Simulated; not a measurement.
# λ, α²F and ρ(T) of Au-Pt-Au stack of (100) layers

How good a conductor is Au-Pt-Au stack of (100) layers when only phonons scatter, and how much computing does the answer need?

Calculated with an electronic-structure code; DFT PBE, scalar-relativistic, plane waves, PAW; PAW set soft_1.

### Step 1. The starting structure

The cell holds 3 atoms: 2 Au and 1 Pt. Cell: a = 2.772 Å, b = 2.772 Å, c = 14.920 Å, α = 90.0°, β = 90.0°, γ = 90.0°. Vacuum lies along c.

### Step 2. Rough relaxation

The start is far from rest, so a relaxation with loose thresholds does the first part.

Contents of input.yaml:

```yaml
crystal:
  lattice:
    - [2.77186, 0.0, 0.0]
    - [0.0, 2.77186, 0.0]
    - [0.0, 0.0, 14.92]
  atoms:
    - { symbol: Au, position: [0.0, 0.0, 0.36863271] }
    - { symbol: Pt, position: [0.5, 0.5, 0.5] }
    - { symbol: Au, position: [0.0, 0.0, 0.63136729] }
  periodic: [true, true, false]
kpoints:
  mp_grid: { grid: [8, 8, 1] }
hamiltonian:
  xc: pbe
  pseudopotentials: { kind: paw, paw: { folder: soft_1 } }
scf:
  occupations: { method: gaussian, width: 0.1 }
output:
  forces: true
  stress: true
  eigenvalues: true
relax:
  adjacent_minimum: "off"
  f_tol: 0.05
  max_steps: 80
  cell: { stress_2d_tol: 0.02 }
```

Launch:

```
> dft run input.yaml --threads 4 --pin off --max-ram 12288MiB --backend cpu --events-out ev --progress --plain --runs-dir out
```

Numbers of over 12 decimals in the logs are rounded to 6 here.

Log:

```text
Warning: crystal.periodic: the lattice vector that does not repeat stood 0.000° off the slab's normal, 14.920 Å along it as the deck builds it. The run solves the slab on a vector along the normal, 31.640 Å long, with every atom where it was (on the deck's vector they left 11.00 Å outside them, and the widest stretch free of ions among them is 1.96 Å). A fractional position that the run reports is one of the run's ce [...]
The last accepted step is kept in <dir> (removed where the run ends without a failure and the disk answers)
crystal.periodic: the lattice vector that does not repeat stood 0.000° off the slab's normal, 14.920 Å along it as the deck builds it. The run solves the slab on a vector along the normal, 31.640 Å long, with every atom where it was (on the deck's vector they left 11.00 Å outside them, and the widest stretch free of ions among them is 1.96 Å). A fractional position that the run reports is one of the run's cell, which [...]
Engine: dft, aarch64-unknown-linux-gnu
Pseudopotentials: kind: paw
Pseudopotential: Au, paw, valence charge 19, recommended cutoff 420 eV (normal), soft_1/Au.paw
Pseudopotential: Pt, paw, valence charge 18, recommended cutoff 420 eV (normal), soft_1/Pt.paw
Functional definition: PBE
  parameter kappa = 0.804
  parameter beta = 0.066725
  exchange = pbe_x(kappa = kappa, mu = beta*pi^2/3)
  correlation = pbe_c(beta = beta)
Crystal: 3 atoms, lattice volume = 243.097 Å³
Basis set: ecut = 420 eV, 4845 PW (Γ), exchange–correlation on 40×40×432 points (8 copies of the dense FFT grid, shifted against one another)
Bands: 34, of which v1, the nominal top of the filled ones, is band 28 counted from 1 (27 counted from 0)
Symmetry: 16 space group operations
Space group: P4/mmm (ITA 123), of the structure as read, at distance tolerance 6.2e-5 Å
k-points: 15 of 64
Non-local potential: Au, projectors of the file, l = 0: 3, l = 1: 2, l = 2: 2, l = 3: 1
Non-local potential: Pt, projectors of the file, l = 0: 3, l = 1: 2, l = 2: 2, l = 3: 1
PAW form: soft (Blöchl's): semilocal exchange-correlation on the pseudo side does not see the compensation charge
PAW one-centre angular grid: Au, 590 points (default); XC on 64 Gauss nodes
PAW one-centre angular grid: Pt, 590 points (default); XC on 64 Gauss nodes
Initial density: superposition of atomic densities (neutral atoms: chi_scale 0, normalization atom)
Initial wavefunctions: pseudopotential atomic-orbital guess
Functional: x = pbe(κ = 0.804, μ = 0.219515), c = pbe(β = 0.066725)
SCF iter   1: F=—  HF=-38826.644267 eV  |F-HF|=—  |Δ(HF+E_count)|=         —  Δρ=3.11e-2  dr2=3.03e0  ethr=3.10e-3  ⟨swp⟩=14.3  Hψ=3860  notcnv=0
preconditioner: auto → LDOS  [metal: Δε(μ)=0.088 eV  Ē_g=8.200 eV  σ=0.100 eV  W_gap=0.45  n_scr=20 (ndim 8)  ℏωp=13.5 eV  f_vac=0.756  D(μ)=2.68/eV (n_scr^D=14)  β→1.0]
SCF iter   2: F=—  HF=-38826.528463 eV  |F-HF|=—  |Δ(HF+E_count)|=   1.16e-1  Δρ=2.82e-2  dr2=2.00e0  ethr=3.10e-3  ⟨swp⟩=3.5  Hψ=1397  notcnv=0  defer=18
SCF iter   3: F=—  HF=-38825.907308 eV  |F-HF|=—  |Δ(HF+E_count)|=   6.21e-1  Δρ=5.63e-3  dr2=1.71e-1  ethr=3.10e-3  ⟨swp⟩=3.1  Hψ=1237  notcnv=0  defer=20
SCF iter   4: F=—  HF=-38825.893277 eV  |F-HF|=—  |Δ(HF+E_count)|=   1.40e-2  Δρ=2.91e-3  dr2=6.65e-2  ethr=3.06e-4  ⟨swp⟩=3.1  Hψ=1252  notcnv=0  defer=20
SCF iter   5: F=—  HF=-38825.883869 eV  |F-HF|=—  |Δ(HF+E_count)|=   9.41e-3  Δρ=9.97e-4  dr2=3.99e-3  ethr=1.19e-4  ⟨swp⟩=2.7  Hψ=785  notcnv=0  defer=20
SCF iter   6: F=—  HF=-38825.883404 eV  |F-HF|=—  |Δ(HF+E_count)|=   4.64e-4  Δρ=2.71e-4  dr2=1.97e-4  ethr=7.13e-6  ⟨swp⟩=3.5  Hψ=1146  notcnv=0  defer=20
SCF iter   7: F=—  HF=-38825.883563 eV  |F-HF|=—  |Δ(HF+E_count)|=   1.58e-4  Δρ=5.32e-5  dr2=1.95e-5  ethr=3.52e-7  ⟨swp⟩=3.4  Hψ=1205  notcnv=0  defer=20
SCF iter   8: F=—  HF=-38825.883566 eV  |F-HF|=—  |Δ(HF+E_count)|=   3.45e-6  Δρ=2.24e-5  dr2=2.19e-6  ethr=3.49e-8  ⟨swp⟩=3.2  Hψ=994  notcnv=0  defer=20
SCF iter   9: F=—  HF=-38825.883567 eV  |F-HF|=—  |Δ(HF+E_count)|=   3.64e-7  Δρ=4.74e-6  dr2=2.89e-7  ethr=3.92e-9  ⟨swp⟩=3.3  Hψ=1066  notcnv=0  defer=20
iter 10 did not close the SCF: its close was put off until two iterations running show no level that it waits for move by more than its bar (scf_convergence_deferred on its scf_iter line)
SCF iter  10: F=-38825.883567 eV  HF=-38825.883567 eV  |F-HF|=3.35e-9  |Δ(HF+E_count)|=   2.21e-8  Δρ=1.44e-6  dr2=1.68e-8  ethr=1.79e-10  ⟨swp⟩=20.7  Hψ=3429  notcnv=0
SCF iter  11: F=-38825.883567 eV  HF=-38825.883567 eV  |F-HF|=1.06e-9  |Δ(HF+E_count)|=   1.43e-8  Δρ=1.79e-7  dr2=1.45e-10  ethr=3.00e-11  ⟨swp⟩=6.5  Hψ=1962  notcnv=0
SCF 1 converged in 11 iterations: F = -38825.883567 eV  dr2 = 1.45e-10
  greatest PAW one-centre occupation: 1.000 electrons in one spin orbital (limit 2), on the Au atom at site 2 (counted from 0), in its partial waves of l = 0
relax step   1: F+E_penalty+E_count = -38825.88356661 eV  Δ(F+E_penalty+E_count) = +0.000e0 eV  max|allowed force component| = 1.094e0 eV/Å  Δτ_max = 0.0000 Å  P = +7.628 N/m  Ω = 243.097 Å³  fix = [c, alpha, beta]  reactions: c +0.000 N/m  (11 SCF iters, dr2 threshold 1.00e-7 eV, accepted)
Crystal: 3 atoms, lattice volume = 251.398 Å³
Basis set: ecut = 420 eV, 4965 PW (Γ), exchange–correlation on 40×40×432 points (8 copies of the dense FFT grid, shifted against one another)
Initial density: handed on by an earlier stage of this run
Initial wavefunctions: those handed on with the density
iter 1 solved again at ethr=1.99e-4 eV; its pass at ethr=3.10e-3 eV (dr2=1.12e-1 eV) is discarded
SCF iter   1: F=—  HF=-38826.025486 eV  |F-HF|=—  |Δ(HF+E_count)|=         —  Δρ=6.34e-3  dr2=1.10e-1  ethr=1.99e-4  ⟨swp⟩=2.9  Hψ=3743  notcnv=0
preconditioner: auto → LDOS  [metal: Δε(μ)=0.060 eV  Ē_g=7.940 eV  σ=0.100 eV  W_gap=0.32  n_scr=20 (ndim 8)  ℏωp=13.2 eV  f_vac=0.744  D(μ)=2.62/eV (n_scr^D=12)  β→1.0]
SCF iter   2: F=—  HF=-38826.052627 eV  |F-HF|=—  |Δ(HF+E_count)|=   2.71e-2  Δρ=5.83e-3  dr2=2.78e-1  ethr=1.97e-4  ⟨swp⟩=3.0  Hψ=1196  notcnv=0  recentre
SCF iter   3: F=—  HF=-38826.000638 eV  |F-HF|=—  |Δ(HF+E_count)|=   5.20e-2  Δρ=1.41e-3  dr2=4.26e-3  ethr=1.97e-4  ⟨swp⟩=3.1  Hψ=1224  notcnv=0  defer=8
SCF iter   4: F=—  HF=-38826.001381 eV  |F-HF|=—  |Δ(HF+E_count)|=   7.43e-4  Δρ=4.79e-4  dr2=3.42e-4  ethr=7.60e-6  ⟨swp⟩=3.1  Hψ=1059  notcnv=0  defer=8
SCF iter   5: F=—  HF=-38826.001264 eV  |F-HF|=—  |Δ(HF+E_count)|=   1.17e-4  Δρ=1.35e-4  dr2=2.11e-5  ethr=6.11e-7  ⟨swp⟩=3.4  Hψ=1173  notcnv=0  defer=8
[...]
SCF iter   4: F=—  HF=-38826.045524 eV  |F-HF|=—  |Δ(HF+E_count)|=   1.17e-4  Δρ=2.11e-4  dr2=6.69e-5  ethr=9.09e-7  ⟨swp⟩=3.0  Hψ=1062  notcnv=0
SCF iter   5: F=—  HF=-38826.045495 eV  |F-HF|=—  |Δ(HF+E_count)|=   2.93e-5  Δρ=8.04e-5  dr2=8.56e-6  ethr=1.19e-7  ⟨swp⟩=3.7  Hψ=1248  notcnv=0
SCF iter   6: F=—  HF=-38826.045495 eV  |F-HF|=—  |Δ(HF+E_count)|=   1.94e-7  Δρ=3.85e-5  dr2=5.40e-6  ethr=1.53e-8  ⟨swp⟩=3.1  Hψ=1194  notcnv=0
SCF iter   7: F=—  HF=-38826.045493 eV  |F-HF|=—  |Δ(HF+E_count)|=   1.05e-6  Δρ=1.48e-5  dr2=6.61e-7  ethr=9.63e-9  ⟨swp⟩=3.3  Hψ=936  notcnv=0
iter 8 did not close the SCF: its close was put off until two iterations running show no level that it waits for move by more than its bar (scf_convergence_deferred on its scf_iter line)
SCF iter   8: F=-38826.045493 eV  HF=-38826.045493 eV  |F-HF|=6.37e-9  |Δ(HF+E_count)|=   7.34e-8  Δρ=1.42e-6  dr2=5.44e-9  ethr=5.36e-10  ⟨swp⟩=12.9  Hψ=2972  notcnv=0
SCF iter   9: F=-38826.045493 eV  HF=-38826.045493 eV  |F-HF|=1.23e-9  |Δ(HF+E_count)|=   7.88e-9  Δρ=5.08e-7  dr2=6.06e-10  ethr=9.72e-12  ⟨swp⟩=4.1  Hψ=2092  notcnv=0
SCF 3 converged in 9 iterations: F = -38826.045493 eV  dr2 = 6.06e-10
relax step   3: F+E_penalty+E_count = -38826.04549339 eV  Δ(F+E_penalty+E_count) = -4.424e-2 eV  max|allowed force component| = 7.744e-2 eV/Å  Δτ_max = 0.0732 Å  P = -0.215 N/m  Ω = 247.299 Å³  energy of the carried Pulay correction = -4.010e-4 eV  fix = [c, alpha, beta]  reactions: c -0.000 N/m  (9 SCF iters, dr2 threshold 3.00e-7 eV, accepted)
[...]
relax step   4: F+E_penalty+E_count = -38826.04733567 eV  Δ(F+E_penalty+E_count) = -1.842e-3 eV  max|allowed force component| = 2.678e-2 eV/Å  Δτ_max = 0.0137 Å  P = -0.453 N/m  Ω = 246.739 Å³  energy of the carried Pulay correction = -3.480e-4 eV  fix = [c, alpha, beta]  reactions: c -0.000 N/m  (8 SCF iters, dr2 threshold 3.00e-7 eV, accepted)
[...]
relax step   5: F+E_penalty+E_count = -38826.04934820 eV  Δ(F+E_penalty+E_count) = -2.013e-3 eV  max|allowed force component| = 7.954e-3 eV/Å  Δτ_max = 0.0221 Å  P = -0.201 N/m  Ω = 244.607 Å³  energy of the carried Pulay correction = -1.449e-4 eV  fix = [c, alpha, beta]  reactions: c -0.000 N/m  (8 SCF iters, dr2 threshold 2.65e-7 eV, accepted)
[...]
relax step   6: F+E_penalty+E_count = -38826.04949208 eV  Δ(F+E_penalty+E_count) = -1.439e-4 eV  max|allowed force component| = 1.186e-4 eV/Å  Δτ_max = 0.0022 Å  P = -0.008 N/m  Ω = 244.072 Å³  energy of the carried Pulay correction = -9.367e-5 eV  fix = [c, alpha, beta]  reactions: c -0.000 N/m  (7 SCF iters, dr2 threshold 5.20e-8 eV, accepted)
Initial wavefunctions: pseudopotential atomic-orbital guess (no wavefunctions were taken with the density)
iter 1 solved again at ethr=2.61e-6 eV; its pass at ethr=3.10e-3 eV (dr2=1.46e-3 eV) is discarded
SCF iter   1: F=—  HF=-38826.048375 eV  |F-HF|=—  |Δ(HF+E_count)|=         —  Δρ=6.39e-5  dr2=2.28e-7  ethr=2.61e-6  ⟨swp⟩=4.6  Hψ=5333  notcnv=0
eigensolver tolerance schedule: the retry pair's looser diagonalisation over-reported the residual by 6400.24 of it (diagonalisation noise at an unbounded share of the residual, at the tolerance the schedule requests for it); recorded, not acted on — ethr = c·dr2/N_el stays at c = 1.0e-1
preconditioner: auto → LDOS  [insulator: Δε(μ)=0.158 eV  Ē_g=8.186 eV  σ=0.100 eV  W_gap=0.55  n_scr=20 (ndim 8)  ℏωp=13.4 eV  f_vac=0.745  D(μ)=2.76/eV (n_scr^D=14)  ε∞_Penn≈3.7  β→1.0]
SCF iter   2: F=—  HF=-38826.049574 eV  |F-HF|=—  |Δ(HF+E_count)|=   1.20e-3  Δρ=3.32e-6  dr2=2.10e-8  ethr=4.08e-10  ⟨swp⟩=6.3  Hψ=2249  notcnv=0
SCF iter   3: F=—  HF=-38826.049574 eV  |F-HF|=—  |Δ(HF+E_count)|=   3.23e-7  Δρ=1.33e-6  dr2=6.99e-9  ethr=3.75e-11  ⟨swp⟩=3.4  Hψ=1149  notcnv=0
SCF iter   4: F=—  HF=-38826.049574 eV  |F-HF|=—  |Δ(HF+E_count)|=   3.15e-7  Δρ=2.68e-7  dr2=2.86e-10  ethr=1.25e-11  ⟨swp⟩=3.3  Hψ=1023  notcnv=0
SCF iter   5: F=—  HF=-38826.049574 eV  |F-HF|=—  |Δ(HF+E_count)|=   4.29e-9  Δρ=1.49e-7  dr2=8.23e-11  ethr=1.00e-12  ⟨swp⟩=2.9  Hψ=963  notcnv=0
SCF iter   6: F=—  HF=-38826.049574 eV  |F-HF|=—  |Δ(HF+E_count)|=   5.98e-9  Δρ=6.16e-8  dr2=1.85e-11  ethr=1.00e-12  ⟨swp⟩=1.7  Hψ=682  notcnv=0
SCF iter   7: F=—  HF=-38826.049574 eV  |F-HF|=—  |Δ(HF+E_count)|=   1.43e-9  Δρ=1.92e-8  dr2=3.00e-12  ethr=1.00e-12  ⟨swp⟩=1.3  Hψ=577  notcnv=0
SCF iter   8: F=-38826.049574 eV  HF=-38826.049574 eV  |F-HF|=1.46e-11  |Δ(HF+E_count)|=  2.91e-11  Δρ=3.14e-8  dr2=2.09e-12  ethr=1.00e-12  ⟨swp⟩=14.3  Hψ=3496  notcnv=0
SCF 7 converged in 8 iterations: F = -38826.049574 eV  dr2 = 2.09e-12
relax step   7: F+E_penalty+E_count = -38826.04957415 eV  Δ(F+E_penalty+E_count) = -8.206e-5 eV  max|allowed force component| = 1.400e-4 eV/Å  Δτ_max = 0.0000 Å  P = -0.014 N/m  Ω = 244.072 Å³  fix = [c, alpha, beta]  reactions: c -0.000 N/m  stress off target by 1.40e-2 N/m on what of the cell is left free  SCF on the basis re-selected at this cell (its energy is not comparable with the rows above)  (8 SCF iters)
basis re-selected at this cell: Δ(F+E_penalty+E_count) = -8.206e-5 eV, ΔP = -0.006 N/m vs the last step (what re-selecting the basis moved, of the pressure what is left beyond the Pulay correction that the steps carried, after the strain that the cell walked since its last selection, with what the two solves' SCF thresholds leave and, on support functions, any second-order correction that the steps lacked; it is no m [...]
SCF converged after 8 iterations
Free energy (F): -38826.049574 eV
Harris-Foulkes:  -38826.049574 eV  (|F-HF|=1.46e-11)
Internal energy: -38826.035799 eV  (E = F + TS)
E sigma→0 (E₀):  -38826.042687 eV
Entropy (-TS):   -0.013775 eV (-4.592 meV/atom)
Fermi energy:    -5.389504 eV
--- Per-component energies (eV) ---
  E_band       = -2000.151466
  E_kinetic    = 1752.631199
  E_local      = -220159.235705  (includes V_loc(G=0)·N_el)
  E_nonlocal   = 400.436630
  E_hartree    = 108954.023246
  E_xc         = -660.904960
  E_vxc        = -791.388394  (∫ρ·V_xc dr)
  E_paw        = -28947.533772  (= ΣΔE_a)
  E_vpaw       = -1110.645943  (= ΣTr[D̂ρ^β])
  E_aug_tail   = 0.004363  (compensation charges beyond the density's cutoff)
  E_ewald      = 99834.543200
  E_smearing   = -0.013775  (= −TS)
  E_closure    = 0.000000  (closes the sum)
  Σ components = -38826.049574   (vs F -38826.049574, Δ=0.00e0)
--- Forces (eV/Å), atoms counted from 1 ---
  atom   1  Au    -0.00000000     0.00000000     0.00014003
  atom   2  Pt    -0.00000000    -0.00000000     0.00000000
  atom   3  Au    -0.00000000     0.00000000    -0.00014003
  max |Σ_I F_I| component: 4.13e-28 eV/Å
--- 2D stress c σ (N/m, compression-positive) ---
       -0.013989      -0.000000      -0.000000
       -0.000000      -0.013989       0.000000
       -0.000000       0.000000      -0.000000
  P = ½ c Tr σ = -0.0140 N/m
--- Band table (eV; the first three rows and the last of 15) ---
  k-point 0: bands = [... 24 lower, -6.9660, -6.9021, -6.0310, -5.6600, -5.6600, -5.2438, -3.9429, -0.2620 (-0.2795°), ... 2 higher]
  k-point 1: bands = [... 24 lower, -7.1713, -7.1574, -6.2373, -5.6160, -5.4590, -5.4013, -2.8741, 0.0155 (0.0004°), ... 2 higher]
  k-point 2: bands = [... 24 lower, -7.5579, -7.1433, -6.4686, -5.8679, -5.6084, -4.2878, -1.1504, 0.7777 (0.7712°), ... 2 higher]
  k-point 14: bands = [... 24 lower, -5.7942, -5.7937, -4.0458, -1.6113, -1.6113, 1.3465, 1.3465, 1.5448, ... 2 higher]
  ° read free of the cell's end (the report's vacuum.weakly_bound_levels)
--- Relaxed structure (6 steps of the walk, 6 accepted, 1 SCFs on fresh bases) ---
  F+E_penalty+E_count = -38826.04957415 eV   max|allowed force component| = 1.400e-4 eV/Å   (the final SCF, on the basis selected at the relaxed cell)
  cell:  # Å, volume = 244.0717 Å³
    - [2.777413, 0, 0]
    - [0, 2.777413, 0]
    - [0, 0, 31.640000]
  atoms:
    - { symbol: Au, position: [0, 0, 0.168784] }
    - { symbol: Pt, position: [0.5, 0.5, 0.235777] }
    - { symbol: Au, position: [0, 0, 0.302771] }
```

The job ended after 19 s (4 threads of Arm Neoverse V1, shared host; peak memory 0.62 GiB; 71 s of CPU time).

Step by step:

```tsv
step	energy less that of the first step (eV)	largest force component (eV/Å)	volume (Å³)
1	0.0000	1.0941	243.10
2	-0.1177	0.3867	251.40
3	-0.1619	0.0774	247.30
4	-0.1638	0.0268	246.74
5	-0.1658	0.0080	244.61
6	-0.1659	0.0001	244.07
7*	-0.1660	0.0001	244.07
```

Relaxation steps marked * repeat the geometry before them on a plane-wave basis chosen anew for their cell, so energy and pressure can jump there.

Forces are held to the 16 operations that the run works with; a distortion that breaks them can't arise in this run.

```tsv
cell as run	before	after	change
a (Å)	2.772	2.777	+0.2 %
b (Å)	2.772	2.777	+0.2 %
```

The atoms that moved most (Å, along periodic axes as changes of fractional coordinates times the final cell, across vacuum about the mean position):

```tsv
atom	dx	dy	dz	length
Au3	0.000	0.000	0.160	0.160
Au1	0.000	0.000	-0.160	0.160
```

The relaxed structure:

```xyz
3
Lattice="2.7774 0.0000 0.0000 0.0000 2.7774 0.0000 0.0000 0.0000 31.6400" Properties=species:S:1:pos:R:3
Au    0.0000    0.0000    5.3403
Pt    1.3887    1.3887    7.4600
Au    0.0000    0.0000    9.5797
```

Numbers from this step:

| Property | Result |
| --- | --- |
| metallic on mesh | yes |
| gap on the k-mesh | 0 eV |

The relaxation ends with a largest force component of 1.4e-4 eV/Å.

### Step 3. Relaxing cell and atoms

The structure is brought to rest under this functional.

input.yaml, the sections that differ from step 2:

```yaml
crystal:
  lattice:
    - [2.7774132563, 0.0, 0.0]
    - [0.0, 2.7774132563, 0.0]
    - [0.0, 0.0, 31.6399998672]
  atoms:
    - { symbol: Au, position: [0.0, 0.0, 0.1687842393] }
    - { symbol: Pt, position: [0.5, 0.5, 0.2357774978] }
    - { symbol: Au, position: [0.0, 0.0, 0.3027707563] }
  periodic: [true, true, false]
kpoints:
  mp_grid: { grid: [10, 10, 1] }
relax:
  adjacent_minimum: "off"
  f_tol: 0.005
  max_steps: 80
  cell: { stress_2d_tol: 0.02 }
# hamiltonian, scf, output: as in step 2
```

Log:

```text
[the first part of the log is left out]
  E_paw        = -28947.475029  (= ΣΔE_a)
  E_vpaw       = -1110.589813  (= ΣTr[D̂ρ^β])
  E_aug_tail   = 0.004342  (compensation charges beyond the density's cutoff)
  E_ewald      = 100618.634067
  E_smearing   = -0.009220  (= −TS)
  E_closure    = 0.000000  (closes the sum)
  Σ components = -38826.087437   (vs F -38826.087437, Δ=0.00e0)
--- Forces (eV/Å), atoms counted from 1 ---
  atom   1  Au     0.00000000     0.00000000     0.00017979
[...]
0.000000       0.000000       0.000000
  P = ½ c Tr σ = -0.0029 N/m
--- Band table (eV; the first three rows and the last of 21) ---
[...]
° read free of the cell's end (the report's vacuum.weakly_bound_levels)
--- Relaxed structure (4 steps of the walk, 3 accepted, 1 SCFs on fresh bases) ---
[...]
cell:  # Å, volume = 241.1933 Å³
    - [2.760987, 0, 0.0]
    - [0, 2.760987, 0.0]
    - [0.0, 0.0, 31.6399998672]
  atoms:
    - { symbol: Au, position: [0, 0, 0.167875] }
    - { symbol: Pt, position: [0.500000, 0.500000, 0.2357774978] }
    - { symbol: Au, position: [0, 0, 0.303680] }
```

Wall time 20 s (4 threads); peak memory 0.64 GiB.

The steps of the relaxation:

```tsv
step	energy less that of the first step (eV)	largest force component (eV/Å)	volume (Å³)
1	0.0000	0.0434	244.07
2	-0.0028	0.0270	241.88
3	-0.0027	0.0387	240.24
4	-0.0032	0.0002	241.19
5	-0.0029	0.0002	241.19
```

The log counts 1 steps on a newly chosen plane-wave basis, not all of them marked here; energy and pressure can jump at such steps. Relaxation step 3 was tried and not accepted.

```tsv
cell as run	before	after	change
a (Å)	2.777	2.761	-0.6 %
b (Å)	2.777	2.761	-0.6 %
```

The atoms that moved most (Å, along periodic axes as changes of fractional coordinates times the final cell, across vacuum about the mean position):

```tsv
atom	dx	dy	dz	length
Au1	0.000	0.000	-0.029	0.029
Au3	0.000	0.000	0.029	0.029
```

The relaxed structure:

```xyz
3
Lattice="2.7610 0.0000 0.0000 0.0000 2.7610 0.0000 0.0000 0.0000 31.6400" Properties=species:S:1:pos:R:3
Au    0.0000    0.0000    5.3116
Pt    1.3805    1.3805    7.4600
Au    0.0000    0.0000    9.6084
```

The relaxation ends with a largest force component of 1.8e-4 eV/Å.

### Step 4. Tight relaxation

Phonons are second derivatives about the minimum, so the remaining forces must be small: the thresholds are tightened.

input.yaml, the sections that differ from step 3:

```yaml
crystal:
  lattice:
    - [2.7609871108, 0.0, 0.0]
    - [0.0, 2.7609871108, 0.0]
    - [0.0, 0.0, 31.6399998672]
  atoms:
    - { symbol: Au, position: [0.0, 0.0, 0.1678745347] }
    - { symbol: Pt, position: [0.5, 0.5, 0.2357774978] }
    - { symbol: Au, position: [0.0, 0.0, 0.3036804609] }
  periodic: [true, true, false]
kpoints:
  mp_grid: { grid: [9, 9, 1] }
scf:
  occupations: { method: methfessel_paxton, width: 0.2 }
relax:
  adjacent_minimum: "off"
  f_tol: 0.001
  max_steps: 60
  cell: { stress_2d_tol: 0.002 }
# hamiltonian, output: as in step 3
```

Log:

```text
[the first part of the log is left out]
  E_paw        = -28947.448604  (= ΣΔE_a)
  E_vpaw       = -1110.586107  (= ΣTr[D̂ρ^β])
  E_aug_tail   = 0.004355  (compensation charges beyond the density's cutoff)
  E_ewald      = 100782.295676
  E_smearing   = 0.001642  (= −TS)
  E_closure    = -0.000000  (closes the sum)
  Σ components = -38826.129980   (vs F -38826.129980, Δ=0.00e0)
--- Forces (eV/Å), atoms counted from 1 ---
  atom   1  Au     0.00000000     0.00000000    -0.00001295
[...]
0.000000       0.000000       0.000000
  P = ½ c Tr σ = 0.0004 N/m
--- Band table (eV; the first three rows and the last of 15) ---
[...]
° read free of the cell's end (the report's vacuum.weakly_bound_levels)
--- Relaxed structure (5 steps of the walk, 4 accepted, 1 SCFs on fresh bases) ---
[...]
cell:  # Å, volume = 240.7749 Å³
    - [2.758591, 0, 0.0]
    - [0, 2.758591, 0.0]
    - [0.0, 0.0, 31.6399998672]
  atoms:
    - { symbol: Au, position: [0, 0, 0.167834] }
    - { symbol: Pt, position: [0.5, 0.5, 0.2357774978] }
    - { symbol: Au, position: [0, 0, 0.303721] }
```

Wall time 17 s (4 threads); peak memory 0.62 GiB; 64 s of CPU time.

Little changed from the start: no atom moved by 0.005 Å and no cell edge by 0.1 %.

(Continued in part 2 of 4.)

[Logs are printed without paths, hosts, clocks, repeated set-up lines and the standing remarks that a program may print on its own settings, such as how far it seeks lower states.]

[Hosts, paths, dates, database ids (printed as entryN), source tags and the programs' standing remarks are cut or masked in the printed files.]
